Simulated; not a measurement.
# Photoemission of amorphous SiO, part 3 of 3

How wide do site differences make the core lines of amorphous SiO?

DFT, LDA, plane-wave PAW, default files, scalar-relativistic.

So far. Step 7 (Valence states): The largest force component on a free atom is 0.035 eV/Å, a little over the usual target of 0.03 eV/Å.

## Step 8: Core holes

XPS shifts tell sites apart. Each chosen atom gets a core hole in a self-consistent pass of its own.

Input file input.yaml:

```yaml
crystal:
  lattice:
    - [7.9933902033, 0.0, 0.0]
    - [0.0, 7.9933902033, 0.0]
    - [0.0, 0.0, 7.9933902033]
  atoms:
    - { symbol: Si_h, position: [-0.0121912543, 0.5598740951, 0.766156001] }
    - { symbol: Si_h, position: [0.8103654333, 0.080528993, 0.3453916216] }
    - { symbol: Si_h, position: [0.4928881988, 0.3521221415, 0.7932691308] }
    - { symbol: Si, position: [0.198587059, 0.3813503096, 0.2267610823] }
    - { symbol: Si, position: [0.4437234328, 0.6526606384, 0.6215424284] }
    - { symbol: Si, position: [0.9821908698, 0.2612846459, -0.0725457261] }
    - { symbol: Si, position: [1.1480499794, 0.7749854429, 0.2492340383] }
    - { symbol: Si, position: [1.0998559772, 0.0410122746, 0.3919191362] }
    - { symbol: Si, position: [0.1930432532, 0.8169598588, 0.67984369] }
    - { symbol: Si, position: [0.887305984, 0.8521590105, 0.1749929361] }
    - { symbol: Si, position: [0.3434004656, 0.8668557201, 0.0511112459] }
    - { symbol: Si, position: [0.6174341597, 0.6738349062, 0.9491687484] }
    - { symbol: Si, position: [0.6558105842, 0.1376671305, 0.1090807154] }
    - { symbol: Si, position: [0.6847468947, 0.4004679667, 0.5708535776] }
    - { symbol: Si, position: [0.4601165837, 0.3408509222, 0.0774595941] }
    - { symbol: O_h, position: [0.8589108019, 0.500924216, 0.616429623] }
    - { symbol: O_h, position: [1.1485276354, 0.9962566847, 0.5891992936] }
    - { symbol: O_h, position: [0.4547170407, 0.6956292772, 0.0653016496] }
    - { symbol: O, position: [0.6077763038, 0.4671592712, -0.0458017124] }
    - { symbol: O, position: [1.0340162341, 0.3450688053, 0.1128764925] }
    - { symbol: O, position: [0.7874198745, 1.1843322846, -0.0471118035] }
    - { symbol: O, position: [1.205777021, 0.2227819014, 0.3572559165] }
    - { symbol: O, position: [0.2626423679, 0.8799285269, 0.8642672948] }
    - { symbol: O, position: [0.5022598908, 1.0001026041, 0.0666511503] }
    - { symbol: O, position: [0.7269628417, 0.232924561, 0.4705051347] }
    - { symbol: O, position: [0.5885755922, 0.7261965723, 0.7566237497] }
    - { symbol: O, position: [0.5615085057, 0.5441918093, 0.4857148037] }
    - { symbol: O, position: [0.7891390048, 0.7391887683, 0.0267410851] }
    - { symbol: O, position: [0.354380947, 0.4957626817, 0.7306277035] }
    - { symbol: O, position: [1.1969032629, 0.5707086093, 0.303183963] }
kpoints:
  mp_grid: { grid: [2, 2, 2] }
scf:
  occupations: { method: fermi_dirac, width: 0.03 }
  n_extra_bands: 23
hamiltonian:
  xc: lda
  pseudopotentials: { kind: paw }
output:
  forces: true
  core_levels:
    shells: { Si_h: "2p", O_h: "1s" }
    counted_from: conduction_bottom
    add_spin: false
```

Run with:

```bash
> dft run input.yaml --threads 3 --pin off --max-ram 8192MiB --backend cpu --events-out ev --progress --plain --runs-dir out
```

Wall time 93 s (3 threads of Intel Xeon at 2.80GHz (Skylake/Cascade Lake), shared host); peak memory 1.2 GiB.

Levels are total-energy differences with one electron taken from the core. The electron stays in the lowest empty state, so these are excitation energies, not binding energies. The hole's nearest image is 8.0 Å away, and the holes carry no spin, so absolute levels are rough.

| atom | region | shell | level (eV) | shift (eV) | potential at nucleus, shift (V) | j lines (eV) | doubts |
| --- | --- | --- | --- | --- | --- | --- | --- |
| Si1 | - | 2p | 100.36 | -0.57 | +0.22 | 100.77 / 100.16 | - |
| Si2 | - | 2p | 99.99 | -0.94 | -0.67 | 100.40 / 99.79 | - |
| Si3 | - | 2p | 100.93 | +0.00 | +0.00 | 101.34 / 100.73 | - |
| O16 | - | 1s | 527.24 | -0.43 | +0.56 | - | - |
| O17 | - | 1s | 526.97 | -0.71 | -0.08 | - | - |
| O18 | - | 1s | 527.68 | +0.00 | +0.00 | - | - |

Levels of p, d and f shells are means over their two j lines, weighted by degeneracy; the splitting comes from the atom's own solve. Shifts count from the last listed atom of each element. With the electron kept in the cell, its attraction to the hole differs by site and enters these shifts. A higher potential at the nucleus binds core electrons more tightly, so that column is a rough initial-state shift.

The Si 2p lines of the listed atoms alone (other atoms of the cell aren't counted), as Gaussians 0.8 eV wide, no depth weighting. The intensity by Si 2p level; read off at these points:

Si 2p level (eV), intensity (%) and a bar:
```
    98.30          0 
    98.40          0 
    98.50          0 
    98.60          0 
    98.70          0 
    98.80          1 
    98.90          1 
    99.00          3 #
    99.10          6 ##
    99.20         10 ###
    99.30         17 #####
    99.40         26 ########
    99.50         36 ###########
    99.60         48 ##############
    99.70         60 ##################
    99.80         72 #####################
    99.90         81 ########################
   100.00         88 ##########################
   100.10         93 ############################
   100.20         97 #############################
   100.30         99 ##############################
   100.40        100 ##############################
   100.42        100 ##############################
   100.50        100 ##############################
   100.60         97 #############################
   100.70         93 ############################
   100.80         86 ##########################
   100.90         76 #######################
   101.00         66 ####################
   101.10         56 #################
   101.20         46 ##############
   101.30         38 ###########
   101.40         31 #########
   101.50         24 #######
   101.60         18 #####
   101.70         13 ####
   101.80          9 ###
   101.90          6 ##
   102.00          3 #
   102.10          2 #
   102.20          1 
   102.30          0 
   102.40          0 
   102.50          0 
   102.60          0 
   102.70          0
```

The O 1s lines of the listed atoms alone (other atoms of the cell aren't counted), as Gaussians 0.3 eV wide, no depth weighting. The intensity by O 1s level; read off at these points:

| O 1s level (eV) | intensity (%) |
| --- | --- |
| 526.40 | 0.00396 |
| 526.50 | 0.0989 |
| 526.60 | 1.30 |
| 526.70 | 9.32 |
| 526.80 | 36.2 |
| 526.90 | 77.7 |
| 527.00 | 99.3 |
| 527.10 | 98.4 |
| 527.20 | 99.9 |
| 527.30 | 84.0 |
| 527.40 | 50.1 |
| 527.50 | 44.6 |
| 527.60 | 74.2 |
| 527.67 | 87.8 |
| 527.70 | 86.7 |
| 527.80 | 56.0 |
| 527.90 | 19.6 |
| 528.00 | 3.69 |
| 528.10 | 0.382 |
| 528.20 | 0.0208 |
| 528.30 | 6.3e-4 |

At this level the gap is 1.11 eV on the k-mesh of the self-consistent run, which can miss the band edges.

## Step 9: Results

| Item | Value |
| --- | --- |
| strongest listed peak within 13 eV of the zero, at 1486.7 eV | 10.9 eV binding, mostly Si 3s |
| strongest listed peak within 13 eV of the zero, at 21.2 eV | 4.2 eV binding, mostly O 2p |
| spread of the Si level over the listed sites | 0.94 eV |
| spread of the O level over the listed sites | 0.71 eV |

In words: Over the listed sites the core levels spread as follows: Si 0.94 eV and O 0.71 eV. Among the sites run, the most bound Si 2p level is that of Si3, bonded to 2 Si and 2 O; the least bound, 0.94 eV shallower, that of Si2, bonded to 3 Si and 1 O. That is the order that electronegative neighbours give as a rule, though screening of the hole enters too. Among the sites run, the most bound O 1s level is that of O18, bonded to 2 Si; the least bound, 0.71 eV shallower, that of O17, bonded to 2 Si. These are excitation energies with the electron kept in the cell, so its attraction to the hole, which differs by site, enters the order. At 21.2 eV the valence spectrum has its highest listed peaks within 10.8 eV at 4.2 eV (O 2p), 4.8 eV (O 2p), 5.4 eV (O 2p), 6.0 eV (O 2p) and 7.2 eV (O 2p). At 1486.7 eV the valence spectrum has its highest listed peaks within 13 eV at 2.7 eV (Si 3s), 4.4 eV (mixed, O 2p leading), 9.4 eV (Si 3s), 10.0 eV (Si 3s) and 10.9 eV (Si 3s), and the deeper O 2s line at 20.0 eV is higher still. The shell named is the one with most of the intensity, cross sections included, not always the one with most states there. In the main run, from 1486.7 eV towards hard X-rays the Si 3s share grows by 15 points, as its cross section falls more slowly with photon energy than those of the shells it gains on. The spectra rest on a 2×2×2 mesh, so closely spaced maxima can be ripples of the mesh. The dynamics last under a picosecond in a cell of a few dozen atoms, so the model holds more coordination defects than a real glass, and only a few sites got holes.

[Logs are printed without paths, hosts, clocks, repeated set-up lines and the standing remarks that a program may print on its own settings, such as how far it seeks lower states.]

[Hosts, paths, dates, database ids (printed as entryN), source tags and the programs' standing remarks are cut or masked in the printed files.]

[Maps of the electrostatic potential energy from the program leave out the sawtooth potential of an applied field or a dipole correction, so their vacuum need not be flat; work functions include it.]
